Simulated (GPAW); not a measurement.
Computed results, one entry a study.

**A Fe chain with one Au atom in line: relaxation, then transmission at several levels**

The cell holds 13 atoms: 12 Fe and 1 Au. Cell: a = 9.000 Å, b = 9.000 Å, c = 29.592 Å, α = 90.0°, β = 90.0°, γ = 90.0°. Regions: left lead, 6 atoms (6 Fe); channel, 1 atom (1 Au); right lead, 6 atoms (6 Fe). Vacuum lies along a and b. The structure is stacked along c, and the current runs across the ab planes.

```
method                                             : GPAW LCAO, PAW setups; Landauer transmission from Green's functions with principal layers (ASE), zero bias (and 2 further levels or steps)
program                                            : GPAW 26.7.0
settings of one run                                : DZP basis, PBE, grid spacing 0.18 Å, smearing width 0.1 eV, energies (-2, 2, 0.025) eV, broadening 0.0001 eV, 1×1×3 SCF mesh, 17 k-points along the leads, period 6.78 Å, temperature 300 K, bias (0.1, 0.2, 0.5, 1, 1.5, 2) V, collinear spin, starting moments on Fe, summing to 36 μB
cost                                               : 7 runs, 38 min in all on 1 thread of Arm Neoverse V1, shared host (the runs of this entry)
notes                                              : The leads kept an estimated spacing and the cell its length, so the junction may be under some tension or compression. The geometry comes from the orbital basis, which tends to overbind, and kept the symmetry of the start, so a structure of lower symmetry may lie lower. Spin-orbit coupling is left out, which matters for the heavy atoms here. The currents use the zero-bias T(E) throughout, which holds only while the bias is small against the distance to the nearest feature. One magnetic start was tried; another order may lie lower.
conductance                                        : 1.04 G₀
transmission at the Fermi level, mean of the spins : 1.04
```

In the dzp basis the junction conducts 1.04 G₀ at 300 K, with T = 1.04 as the mean of the two spins at the Fermi level; the sz basis reaches that conductance within 10 %. Relaxation moved atoms by up to 0.10 Å and took the conductance from 1.36 to 1.04 G₀, as a ratio a larger change than the step from dzp to the minimal basis.

[Logs are printed without paths, hosts, clocks, repeated set-up lines and the standing remarks that a program may print on its own settings, such as how far it seeks lower states.]

[Hosts, paths, dates, database ids (printed as entryN), source tags and the programs' standing remarks are cut or masked in the printed files.]
